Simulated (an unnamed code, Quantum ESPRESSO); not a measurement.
Records of electronic-structure calculations.

```json
{"subject": "Evanescent states of BeS, zinc blende type, lattice constant set to 4.796 Å", "lattice_ang": [[3.3913, 0.0, 0.0], [0.0, 3.3913, 0.0], [0.0, 0.0, 4.796]], "atoms": [["Be", 0.0, 0.0, 0.0], ["S", 0.5, 0.0, 0.25], ["Be", 0.5, 0.5, 0.5], ["S", 0.0, 0.5, 0.75]], "method": "plane-wave DFT, LDA, GBRV ultrasoft pseudopotentials (and 2 further levels or steps)", "program": "Quantum ESPRESSO 7.5 and the unnamed code", "settings_of_one_run": "cutoff 40 Ry, fixed occupations, nbnd 14, SCF threshold 1.00e-9 Ry, gbrv-lda-1.5 potentials, 8×8×6 k-mesh, mpi ranks 2, pools 2, omp threads 1", "notes": "The structure was built from a prototype and need not be the compound’s stable phase. A semilocal gap is too small, often by a third to a half and by more in narrow-gap crystals, so real barriers decay faster.", "results": {"gap_on_the_scf_mesh": "2.82 eV", "smallest_kappa_at_mid_gap_among_the_four_k_points_at_1_over_2_1_over_2": "0.293 Å⁻¹", "peak_of_the_smallest_kappa_in_the_stop_band_at_the_zone_centre": "0.337 Å⁻¹", "peak_of_the_smallest_kappa_in_the_stop_band_at_1_over_2_0": "0.392 Å⁻¹", "peak_of_the_smallest_kappa_in_the_stop_band_at_1_over_4_0": "0.387 Å⁻¹", "energy_of_the_peak_at_the_zone_centre_over_the_highest_filled_level": "2.16 eV", "peak_at_the_zone_centre_by_dft": "0.337 Å⁻¹"}}
```

Wall times in the study that this comes from, which may hold more runs than are used here (LDA, BeS, 4 atoms), on shared hosts:

| program | run | k-mesh | cutoff | hardware | runs | wall time |
| --- | --- | --- | --- | --- | --- | --- |
| unnamed code | SCF and transmission | 8×8×6 | 420 eV | 2 threads of Intel Xeon 6975P-C (Granite Rapids) | 1 | 7.2 s |

Each time is that of one step. Some steps read the files of earlier runs, which need not all be listed here.

[Logs are printed without paths, hosts, clocks, repeated set-up lines and the standing remarks that a program may print on its own settings, such as how far it seeks lower states.]

[Hosts, paths, dates, database ids (printed as entryN), source tags and the programs' standing remarks are cut or masked in the printed files.]

[Maps of the electrostatic potential energy from the unnamed code leave out the sawtooth potential of an applied field or a dipole correction, so their vacuum need not be flat; planar profiles and work functions include it.]
